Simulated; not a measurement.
# Au(111) with 4 layers of random Au-Re, 2x2: scattering by chemical disorder

Aim: the residual resistivity of a random alloy, from Au(111) with 4 layers of random Au-Re, 2x2 and longer regions.

Main program and level: unnamed code; plane-wave DFT, PBE, PAW files; ballistic transport by layer matching (Landauer), zero bias; PAW set soft_1.

## (1) The structure

The cell holds 40 atoms: 28 Au and 12 Re. Its edges and angles: a = 5.768 Å, b = 5.768 Å, c = 23.605 Å, α = 93.5°, β = 86.5°, γ = 120.0°. It derives from Au. Regions: lead, 24 atoms (24 Au); scattering region, 16 atoms (12 Re and 4 Au). The structure is stacked along c, and the current runs across the ab planes.

## (2) With 4 alloy layers

In 4 layers a share of 0.75 of the sites is given to Re at random. The layers about the cell's end stay perfect and serve as the lead. Disorder leaves little or no symmetry, which makes such runs dear. Energies from -0.05 to 0.05 eV in steps of 0.05 eV are too few for the program's thermal sum, so it prints no conductance; for a metal the transmission near the Fermi level serves, at a fraction of the cost.

Input file input.yaml:

```yaml
crystal:
  lattice:
    - [5.7675164607, 0.0, 0.0]
    - [-2.8837582304, 4.9948157718, 0.0]
    - [1.4418791152, -0.8324692953, 23.5457873532]
  atoms:
    - { symbol: Au, position: [0.9916666667, 0.0083333333, 0.05] }
    - { symbol: Au, position: [0.9916666667, 0.5083333333, 0.05] }
    - { symbol: Au, position: [0.4916666667, 0.0083333333, 0.05] }
    - { symbol: Au, position: [0.4916666667, 0.5083333333, 0.05] }
    - { symbol: Au, position: [0.1416666667, 0.3583333333, 0.15] }
    - { symbol: Au, position: [0.1416666667, 0.8583333333, 0.15] }
    - { symbol: Au, position: [0.6416666667, 0.3583333333, 0.15] }
    - { symbol: Au, position: [0.6416666667, 0.8583333333, 0.15] }
    - { symbol: Au, position: [0.2916666667, 0.2083333333, 0.25] }
    - { symbol: Au, position: [0.2916666667, 0.7083333333, 0.25] }
    - { symbol: Au, position: [0.7916666667, 0.2083333333, 0.25] }
    - { symbol: Au, position: [0.7916666667, 0.7083333333, 0.25] }
    - { symbol: Re, position: [0.9416666667, 0.0583333333, 0.35] }
    - { symbol: Au, position: [0.9416666667, 0.5583333333, 0.35] }
    - { symbol: Re, position: [0.4416666667, 0.0583333333, 0.35] }
    - { symbol: Re, position: [0.4416666667, 0.5583333333, 0.35] }
    - { symbol: Re, position: [0.0916666667, 0.4083333333, 0.45] }
    - { symbol: Au, position: [0.0916666667, 0.9083333333, 0.45] }
    - { symbol: Re, position: [0.5916666667, 0.4083333333, 0.45] }
    - { symbol: Re, position: [0.5916666667, 0.9083333333, 0.45] }
    - { symbol: Re, position: [0.2416666667, 0.2583333333, 0.55] }
    - { symbol: Re, position: [0.2416666667, 0.7583333333, 0.55] }
    - { symbol: Au, position: [0.7416666667, 0.2583333333, 0.55] }
    - { symbol: Re, position: [0.7416666667, 0.7583333333, 0.55] }
    - { symbol: Re, position: [0.8916666667, 0.1083333333, 0.65] }
    - { symbol: Re, position: [0.8916666667, 0.6083333333, 0.65] }
    - { symbol: Au, position: [0.3916666667, 0.1083333333, 0.65] }
    - { symbol: Re, position: [0.3916666667, 0.6083333333, 0.65] }
    - { symbol: Au, position: [0.0416666667, 0.4583333333, 0.75] }
    - { symbol: Au, position: [0.0416666667, 0.9583333333, 0.75] }
    - { symbol: Au, position: [0.5416666667, 0.4583333333, 0.75] }
    - { symbol: Au, position: [0.5416666667, 0.9583333333, 0.75] }
    - { symbol: Au, position: [0.1916666667, 0.3083333333, 0.85] }
    - { symbol: Au, position: [0.1916666667, 0.8083333333, 0.85] }
    - { symbol: Au, position: [0.6916666667, 0.3083333333, 0.85] }
    - { symbol: Au, position: [0.6916666667, 0.8083333333, 0.85] }
    - { symbol: Au, position: [0.8416666667, 0.1583333333, 0.95] }
    - { symbol: Au, position: [0.8416666667, 0.6583333333, 0.95] }
    - { symbol: Au, position: [0.3416666667, 0.1583333333, 0.95] }
    - { symbol: Au, position: [0.3416666667, 0.6583333333, 0.95] }
kpoints:
  mp_grid: { grid: [5, 5, 1] }
hamiltonian:
  xc: pbe
  pseudopotentials: { kind: paw, paw: { folder: soft_1 } }
scf:
  occupations: { method: fermi_dirac, width: 0.1 }
output:
  transmission:
    leads: [[0, 4]]
    kmesh: [10, 10]
    e_range: [-0.05, 0.05]
    de: 0.05
  write_potential: true
  write_density: true
  volumetric_format: npy
```

Run with:

```console
dft run input.yaml --threads 8 --pin off --max-ram 15360MiB --backend cpu --events-out ev --progress --plain --runs-dir out
```

Numbers of over 12 decimals in the logs are rounded to 6 here.

Output:

```text
Engine: dft, x86_64-unknown-linux-gnu
Pseudopotentials: kind: paw
Pseudopotential: Au, paw, valence charge 19, recommended cutoff 420 eV (normal), soft_1/Au.paw
Pseudopotential: Re, paw, valence charge 15, recommended cutoff 420 eV (normal), soft_1/Re.paw
Functional definition: PBE
  parameter kappa = 0.804
  parameter beta = 0.066725
  exchange = pbe_x(kappa = kappa, mu = beta*pi^2/3)
  correlation = pbe_c(beta = beta)
Crystal: 40 atoms, lattice volume = 678.300 Å³
Basis set: ecut = 420 eV, 13321 PW (Γ)
Bands: 428, of which v1, the nominal top of the filled ones, is band 356 counted from 1 (355 counted from 0)
Symmetry: 2 space group operations
Space group: C2 (ITA 5), of the structure as read, at distance tolerance 8.8e-5 Å
k-points: 9 of 25 (time reversal used)
Non-local potential: Au, projectors of the file, l = 0: 3, l = 1: 2, l = 2: 2, l = 3: 1
Non-local potential: Re, projectors of the file, l = 0: 3, l = 1: 2, l = 2: 2, l = 3: 1
PAW form: soft (Blöchl's): semilocal exchange-correlation on the pseudo side does not see the compensation charge
PAW one-centre angular grid: Au, 590 points (default); XC on 64 Gauss nodes
PAW one-centre angular grid: Re, 590 points (default); XC on 64 Gauss nodes
Initial density: superposition of atomic densities (chi_scale 0.1, normalization cell, long waves of neutral atoms (reshape's long-wave potential 22.84 eV rms, cloud 2.87 Å wide))
Initial wavefunctions: pseudopotential atomic-orbital guess
Functional: x = pbe(κ = 0.804, μ = 0.219515), c = pbe(β = 0.066725)
SCF iter   1: F=—  HF=-498822.039811 eV  |F-HF|=—  |Δ(HF+E_count)|=         —  Δρ=3.04e-1  dr2=1.23e4  ethr=3.10e-3  ⟨swp⟩=4.9  Hψ=11440  notcnv=0  defer=221
preconditioner: auto → Kerker (q_TF=auto, 2.750 Å⁻¹)  [metal: Δε(μ)=0.006 eV  Ē_g=7.212 eV  σ=0.100 eV  W_gap=0.02  n_scr=250 (ndim 8)  ℏωp=28.2 eV  f_vac=0.000  D(μ)=55.10/eV (n_scr^D=666)]
SCF iter   2: F=—  HF=-498687.857177 eV  |F-HF|=—  |Δ(HF+E_count)|=    1.34e2  Δρ=9.60e-2  dr2=1.46e3  ethr=3.10e-3  ⟨swp⟩=3.0  Hψ=7801  notcnv=0  defer=284
SCF iter   3: F=—  HF=-498663.379266 eV  |F-HF|=—  |Δ(HF+E_count)|=    2.45e1  Δρ=3.50e-2  dr2=3.62e2  ethr=3.10e-3  ⟨swp⟩=2.4  Hψ=6459  notcnv=0  defer=315
SCF iter   4: F=—  HF=-498656.211750 eV  |F-HF|=—  |Δ(HF+E_count)|=    7.17e0  Δρ=1.33e-2  dr2=6.44e1  ethr=3.10e-3  ⟨swp⟩=2.1  Hψ=4660  notcnv=0  defer=319
SCF iter   5: F=—  HF=-498655.241541 eV  |F-HF|=—  |Δ(HF+E_count)|=   9.70e-1  Δρ=6.12e-3  dr2=5.70e0  ethr=3.10e-3  ⟨swp⟩=1.4  Hψ=3749  notcnv=0  defer=315
SCF iter   6: F=—  HF=-498655.086323 eV  |F-HF|=—  |Δ(HF+E_count)|=   1.55e-1  Δρ=2.09e-3  dr2=8.78e-1  ethr=8.00e-4  ⟨swp⟩=2.0  Hψ=4278  notcnv=0  defer=317
SCF iter   7: F=—  HF=-498655.058865 eV  |F-HF|=—  |Δ(HF+E_count)|=   2.75e-2  Δρ=7.31e-4  dr2=2.83e-2  ethr=1.23e-4  ⟨swp⟩=1.0  Hψ=3533  notcnv=0  defer=317
SCF iter   8: F=—  HF=-498655.056478 eV  |F-HF|=—  |Δ(HF+E_count)|=   2.39e-3  Δρ=2.26e-4  dr2=4.64e-3  ethr=3.97e-6  ⟨swp⟩=1.7  Hψ=3909  notcnv=0  defer=317
SCF iter   9: F=—  HF=-498655.056311 eV  |F-HF|=—  |Δ(HF+E_count)|=   1.67e-4  Δρ=8.93e-5  dr2=4.26e-4  ethr=6.51e-7  ⟨swp⟩=1.0  Hψ=3533  notcnv=0  defer=317
SCF iter  10: F=—  HF=-498655.056306 eV  |F-HF|=—  |Δ(HF+E_count)|=   4.04e-6  Δρ=1.99e-5  dr2=2.60e-5  ethr=5.98e-8  ⟨swp⟩=1.2  Hψ=3535  notcnv=0  defer=317
SCF iter  11: F=—  HF=-498655.056663 eV  |F-HF|=—  |Δ(HF+E_count)|=   3.56e-4  Δρ=7.02e-6  dr2=6.46e-6  ethr=3.66e-9  ⟨swp⟩=1.0  Hψ=3815  notcnv=0  defer=317
SCF iter  12: F=—  HF=-498655.056663 eV  |F-HF|=—  |Δ(HF+E_count)|=   2.35e-7  Δρ=2.31e-6  dr2=4.67e-7  ethr=9.07e-10  ⟨swp⟩=1.0  Hψ=3533  notcnv=0  defer=317
SCF iter  13: F=-498655.056663 eV  HF=-498655.056663 eV  |F-HF|=3.09e-8  |Δ(HF+E_count)|=   3.61e-8  Δρ=7.96e-7  dr2=3.35e-8  ethr=1.40e-11  ⟨swp⟩=9.4  Hψ=13357  notcnv=0
SCF 1 converged in 13 iterations: F = -498655.056663 eV  dr2 = 3.35e-8
  greatest PAW one-centre occupation: 1.000 electrons in one spin orbital (limit 2), on the Au atom at site 22 (counted from 0), in its partial waves of l = 0
transmission: 180 of 1768 steps passed
transmission: 366 of 1768 steps passed
[...]
transmission: 1768 of 1768 steps passed
SCF converged after 13 iterations
Free energy (F): -498655.056663 eV
Harris-Foulkes:  -498655.056663 eV  (|F-HF|=3.09e-8)
Internal energy: -498654.158604 eV  (E = F + TS)
E sigma→0 (E₀):  -498654.607633 eV
Entropy (-TS):   -0.898059 eV (-22.451 meV/atom)
Fermi energy:    20.767159 eV
--- Per-component energies (eV) ---
  E_band       = -7283.863311
  E_kinetic    = 22368.038720
  E_local      = -69080.609279  (includes V_loc(G=0)·N_el)
  E_nonlocal   = 3698.718747
  E_hartree    = 29689.778303
  E_xc         = -10281.817181
  E_vxc        = -10770.812872  (∫ρ·V_xc dr)
  E_paw        = -376922.147056  (= ΣΔE_a)
  E_vpaw       = -12878.795074  (= ΣTr[D̂ρ^β])
  E_aug_tail   = 0.048296  (compensation charges beyond the density's cutoff)
  E_ewald      = -98126.169152
  E_smearing   = -0.898059  (= −TS)
  E_closure    = -0.000000  (closes the sum)
  Σ components = -498655.056663   (vs F -498655.056663, Δ=0.00e0)
--- Band table (eV; the first three rows and the last of 9) ---
  k-point 0: bands = [... 352 lower, 21.0272, 21.0671, 21.1129, 21.1429, 21.2802, 21.5407, 21.5905, 21.6116, ... 68 higher]
  k-point 1: bands = [... 352 lower, 20.6639, 20.7041, 20.7779, 20.8544, 20.9087, 20.9662, 21.0602, 21.1159, ... 68 higher]
  k-point 2: bands = [... 352 lower, 20.4818, 20.5362, 20.5916, 20.6262, 20.6893, 20.7453, 20.8416, 20.8751, ... 68 higher]
  k-point 8: bands = [... 352 lower, 20.4882, 20.5703, 20.6065, 20.6288, 20.7146, 20.7716, 20.8171, 20.8333, ... 68 higher]
--- Transmission ---
  basis      : 253 plane waves across, 34 finite elements along
  points     : 52, standing for a mesh of 10 x 10
  energies   : 3 from -0.050000 to 0.050000 eV about the Fermi level, 0.050000 eV apart; the leads are filled to 0.000000 eV, and channels, transmission and decay are at 0.000000 eV
  crystal 0  : Au4, at the sites [0, 4], period 2.3546 Å, over 14.13 Å; its Hamiltonian steps by up to 20.0 meV
    offset         : up to 0.0000 Å between an atom of the period and one for which it stands
    channels       : 3.190000e0 a spin
    conductance    : none, the energies end too early or step too widely for 300 K: set another output.transmission.e_range or a lower de, or, where they end at an eighth of basis.ecutwfc, a higher one
  junction   : crystal 0 to crystal 0, 0.70 to 21.89 Å
    transmission   : 1.404409e0 a spin
    conductance    : none, the energies end too early or step too widely for 300 K: set another output.transmission.e_range or a lower de, or, where they end at an eighth of basis.ecutwfc, a higher one
```

Elapsed: 4.2 min, on 8 threads of AMD EPYC 7B13 (Zen 3), shared host; peak memory 9.8 GiB.

Numbers from this step:

```yaml
free_energy: -498655.0567 eV
energy_at_zero_smearing: -498654.6076 eV
fermi_energy: 20.77 eV
cell_area: 28.81 Å²
transmission_per_spin_nearest_the_fermi_level: 1.404
open_channels_per_spin_nearest_the_fermi_level: 3.19
step_of_the_lead_s_potential: 20 meV
```

Per spin. The transmission, zone mean by energy, zero at the Fermi level:

| energy (eV) | transmission, zone mean |
| --- | --- |
| -0.0500 | 1.37 |
| 0.0000 | 1.40 |
| 0.0500 | 1.42 |

Per spin. Table of open channels, zone mean, lead by energy, zero at the Fermi level:

| energy (eV) | open channels, zone mean, lead |
| --- | --- |
| -0.0500 | 3.21 |
| 0.0000 | 3.19 |
| 0.0500 | 3.21 |

Over the solved energies the transmission per spin lies between 1.37 and 1.42, out of 3.20 channels of the lead on average (up to 3.21).

## (3) With 8 alloy layers

In 8 layers a share of 0.75 of the sites is given to Re at random. A fresh draw is used; the growth of the resistance with length is what counts.

System of this step: Au(111) with 8 layers of random Au-Re, 2x2. The cell holds 56 atoms: 32 Au and 24 Re. Cell: a = 5.768 Å, b = 5.768 Å, c = 33.006 Å, α = 87.5°, β = 92.5°, γ = 120.0°. It derives from Au. Regions: lead, 24 atoms (24 Au); scattering region, 32 atoms (8 Au and 24 Re). The structure is stacked along c, and the current runs across the ab planes.

Input file input.yaml:

```yaml
crystal:
  lattice:
    - [5.7675164607, 0.0, 0.0]
    - [-2.8837582304, 4.9948157718, 0.0]
    - [-1.4418791152, 0.8324692953, 32.9641022945]
  atoms:
    - { symbol: Au, position: [0.005952381, 0.994047619, 0.0357142857] }
    - { symbol: Au, position: [0.005952381, 0.494047619, 0.0357142857] }
    - { symbol: Au, position: [0.505952381, 0.994047619, 0.0357142857] }
    - { symbol: Au, position: [0.505952381, 0.494047619, 0.0357142857] }
    - { symbol: Au, position: [0.1845238095, 0.3154761905, 0.1071428571] }
    - { symbol: Au, position: [0.1845238095, 0.8154761905, 0.1071428571] }
    - { symbol: Au, position: [0.6845238095, 0.3154761905, 0.1071428571] }
    - { symbol: Au, position: [0.6845238095, 0.8154761905, 0.1071428571] }
    - { symbol: Au, position: [0.3630952381, 0.1369047619, 0.1785714286] }
    - { symbol: Au, position: [0.3630952381, 0.6369047619, 0.1785714286] }
    - { symbol: Au, position: [0.8630952381, 0.1369047619, 0.1785714286] }
    - { symbol: Au, position: [0.8630952381, 0.6369047619, 0.1785714286] }
    - { symbol: Au, position: [0.0416666667, 0.9583333333, 0.25] }
    - { symbol: Re, position: [0.0416666667, 0.4583333333, 0.25] }
    - { symbol: Re, position: [0.5416666667, 0.9583333333, 0.25] }
    - { symbol: Re, position: [0.5416666667, 0.4583333333, 0.25] }
    - { symbol: Re, position: [0.2202380952, 0.2797619048, 0.3214285714] }
    - { symbol: Re, position: [0.2202380952, 0.7797619048, 0.3214285714] }
    - { symbol: Re, position: [0.7202380952, 0.2797619048, 0.3214285714] }
    - { symbol: Au, position: [0.7202380952, 0.7797619048, 0.3214285714] }
    - { symbol: Re, position: [0.3988095238, 0.1011904762, 0.3928571429] }
    - { symbol: Re, position: [0.3988095238, 0.6011904762, 0.3928571429] }
    - { symbol: Re, position: [0.8988095238, 0.1011904762, 0.3928571429] }
    - { symbol: Au, position: [0.8988095238, 0.6011904762, 0.3928571429] }
    - { symbol: Re, position: [0.0773809524, 0.9226190476, 0.4642857143] }
    - { symbol: Re, position: [0.0773809524, 0.4226190476, 0.4642857143] }
    - { symbol: Au, position: [0.5773809524, 0.9226190476, 0.4642857143] }
    - { symbol: Re, position: [0.5773809524, 0.4226190476, 0.4642857143] }
    - { symbol: Re, position: [0.255952381, 0.244047619, 0.5357142857] }
    - { symbol: Re, position: [0.255952381, 0.744047619, 0.5357142857] }
    - { symbol: Re, position: [0.755952381, 0.244047619, 0.5357142857] }
    - { symbol: Re, position: [0.755952381, 0.744047619, 0.5357142857] }
    - { symbol: Au, position: [0.4345238095, 0.0654761905, 0.6071428571] }
    - { symbol: Re, position: [0.4345238095, 0.5654761905, 0.6071428571] }
    - { symbol: Au, position: [0.9345238095, 0.0654761905, 0.6071428571] }
    - { symbol: Re, position: [0.9345238095, 0.5654761905, 0.6071428571] }
    - { symbol: Re, position: [0.1130952381, 0.8869047619, 0.6785714286] }
    - { symbol: Re, position: [0.1130952381, 0.3869047619, 0.6785714286] }
    - { symbol: Re, position: [0.6130952381, 0.8869047619, 0.6785714286] }
    - { symbol: Re, position: [0.6130952381, 0.3869047619, 0.6785714286] }
    - { symbol: Re, position: [0.2916666667, 0.2083333333, 0.75] }
    - { symbol: Re, position: [0.2916666667, 0.7083333333, 0.75] }
    - { symbol: Au, position: [0.7916666667, 0.2083333333, 0.75] }
    - { symbol: Au, position: [0.7916666667, 0.7083333333, 0.75] }
    - { symbol: Au, position: [0.4702380952, 0.0297619048, 0.8214285714] }
    - { symbol: Au, position: [0.4702380952, 0.5297619048, 0.8214285714] }
    - { symbol: Au, position: [0.9702380952, 0.0297619048, 0.8214285714] }
    - { symbol: Au, position: [0.9702380952, 0.5297619048, 0.8214285714] }
    - { symbol: Au, position: [0.1488095238, 0.8511904762, 0.8928571429] }
    - { symbol: Au, position: [0.1488095238, 0.3511904762, 0.8928571429] }
    - { symbol: Au, position: [0.6488095238, 0.8511904762, 0.8928571429] }
    - { symbol: Au, position: [0.6488095238, 0.3511904762, 0.8928571429] }
    - { symbol: Au, position: [0.3273809524, 0.1726190476, 0.9642857143] }
    - { symbol: Au, position: [0.3273809524, 0.6726190476, 0.9642857143] }
    - { symbol: Au, position: [0.8273809524, 0.1726190476, 0.9642857143] }
    - { symbol: Au, position: [0.8273809524, 0.6726190476, 0.9642857143] }
kpoints:
  mp_grid: { grid: [5, 5, 1] }
hamiltonian:
  xc: pbe
  pseudopotentials: { kind: paw, paw: { folder: soft_1 } }
scf:
  occupations: { method: fermi_dirac, width: 0.1 }
output:
  transmission:
    leads: [[0, 4]]
    kmesh: [10, 10]
    e_range: [-0.05, 0.05]
    de: 0.05
  write_potential: true
  write_density: true
  volumetric_format: npy
```

Output:

```text
[...]
Crystal: 56 atoms, lattice volume = 949.619 Å³
Basis set: ecut = 420 eV, 18659 PW (Γ)
Bands: 581, of which v1, the nominal top of the filled ones, is band 484 counted from 1 (483 counted from 0)
Symmetry: 1 space group operations
[...]
k-points: 13 of 25 (time reversal used)
[...]
SCF iter   1: F=—  HF=-681936.813874 eV  |F-HF|=—  |Δ(HF+E_count)|=         —  Δρ=3.37e-1  dr2=2.86e4  ethr=3.10e-3  ⟨swp⟩=4.9  Hψ=22448  notcnv=0  defer=309
[...]
SCF iter  14: F=-681684.482304 eV  HF=-681684.482304 eV  |F-HF|=1.62e-8  |Δ(HF+E_count)|=   6.87e-9  Δρ=3.06e-7  dr2=1.68e-8  ethr=1.03e-11  ⟨swp⟩=9.2  Hψ=24609  notcnv=0
SCF 1 converged in 14 iterations: F = -681684.482304 eV  dr2 = 1.68e-8
[...]
transmission: 292 of 2860 steps passed
transmission: 572 of 2860 steps passed
[...]
transmission: 2860 of 2860 steps passed
SCF converged after 14 iterations
Free energy (F): -681684.482304 eV
[...]
Internal energy: -681683.069843 eV  (E = F + TS)
E sigma→0 (E₀):  -681683.776074 eV
Entropy (-TS):   -1.412461 eV (-25.223 meV/atom)
Fermi energy:    20.780927 eV
[...]
--- Band table (eV; the first three rows and the last of 13) ---
  k-point 0: bands = [... 480 lower, 21.0561, 21.0784, 21.1206, 21.3002, 21.4361, 21.5167, 21.5367, 21.5557, ... 93 higher]
  k-point 1: bands = [... 480 lower, 20.7704, 20.8111, 20.8309, 20.9043, 20.9427, 20.9777, 21.0296, 21.0925, ... 93 higher]
  k-point 2: bands = [... 480 lower, 20.5531, 20.5834, 20.5998, 20.6553, 20.7081, 20.7406, 20.7863, 20.8309, ... 93 higher]
  k-point 12: bands = [... 480 lower, 20.5146, 20.6088, 20.6781, 20.7658, 20.8082, 20.8468, 20.8965, 21.0423, ... 93 higher]
--- Transmission ---
  basis      : 253 plane waves across, 55 finite elements along
  points     : 52, standing for a mesh of 10 x 10
[...]
channels       : 3.210000e0 a spin
[...]
junction   : crystal 0 to crystal 0, 0.70 to 31.31 Å
    transmission   : 1.016485e0 a spin
[...]
```

Elapsed: 7.8 min, on 8 threads; peak memory 9.4 GiB; 53 min of CPU time.

This step gave:

```
free energy                                    : -681684.4823 eV
energy at zero smearing                        : -681683.7761 eV
Fermi energy                                   : 20.78 eV
transmission per spin nearest the Fermi level  : 1.016
open channels per spin nearest the Fermi level : 3.21
step of the lead's potential                   : 10.2 meV
```

Per spin. Table of transmission, zone mean by energy, zero at the Fermi level:

| energy (eV) | transmission, zone mean |
| --- | --- |
| -0.0500 | 1.01 |
| 0.0000 | 1.02 |
| 0.0500 | 1.06 |

Over the solved energies the transmission per spin lies between 1.01 and 1.06, out of 3.21 channels of the lead on average (up to 3.21).

(Part 1 of 2 ends here.)

[Logs are printed without paths, hosts, clocks, repeated set-up lines and the standing remarks that a program may print on its own settings, such as how far it seeks lower states.]

[Hosts, paths, dates, database ids (printed as entryN), source tags and the programs' standing remarks are cut or masked in the printed files.]
